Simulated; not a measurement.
Computed results, one entry a study.

**Is LiTa2 in the C11b ordering a stable metal?**

The structure is tetragonal, space group I4/mmm (No. 139). The conventional cell has a = 3.363 Å, b = 3.363 Å, c = 8.754 Å, α = 90.00°, β = 90.00°, γ = 90.00°. Nearest to Li lie 10 Ta at 2.78 to 2.94 Å. Ta has 5 Li at 2.78 to 2.94 Å and 5 Ta at 2.81 to 2.88 Å nearest. Farther neighbours are not listed.

```yaml
method: DFT PBE, scalar-relativistic, plane waves, PAW
program: unnamed code
settings_of_one_run: cutoff 420 eV, 8×8×8 k-mesh, Methfessel-Paxton occupations, smearing width 0.2 eV, 2×2×2 q-mesh
cost: 7 runs, 2.5 min in all on 4 threads of Arm Neoverse V2, shared host (the runs of this entry)
notes: The structure was built from a prototype and need not be the compound’s stable phase. The program’s warnings: vibrations at or below zero. No spin–orbit coupling, which matters for Ta. The structure is a hand-built model. The structure was built by hand as an ordered model, and its stability against other phases was not tested.
phonon_run_of_the_rows_without_a_label_of_their_own: PBE, q 2×2×2, k 8×8×8
softest_mode_on_the_q_mesh: -50.1 cm⁻¹ at q = (0.5, 0.5, 0)
highest_frequency_solved_or_plainly_interpolated: 475 cm⁻¹
```

The lattice is dynamically unstable at this level: a mode at q = (0.5, 0.5, 0) is imaginary, 50.1i cm⁻¹, so no harmonic coupling constant or resistivity is defined for this structure. These meshes are coarse, and single modes of a metal can move by tens of cm⁻¹ with the k mesh. Spin–orbit coupling, left out here, matters for Ta.

[Logs are printed without paths, hosts, clocks, repeated set-up lines and the standing remarks that a program may print on its own settings, such as how far it seeks lower states.]

[Hosts, paths, dates, database ids (printed as entryN), source tags and the programs' standing remarks are cut or masked in the printed files.]
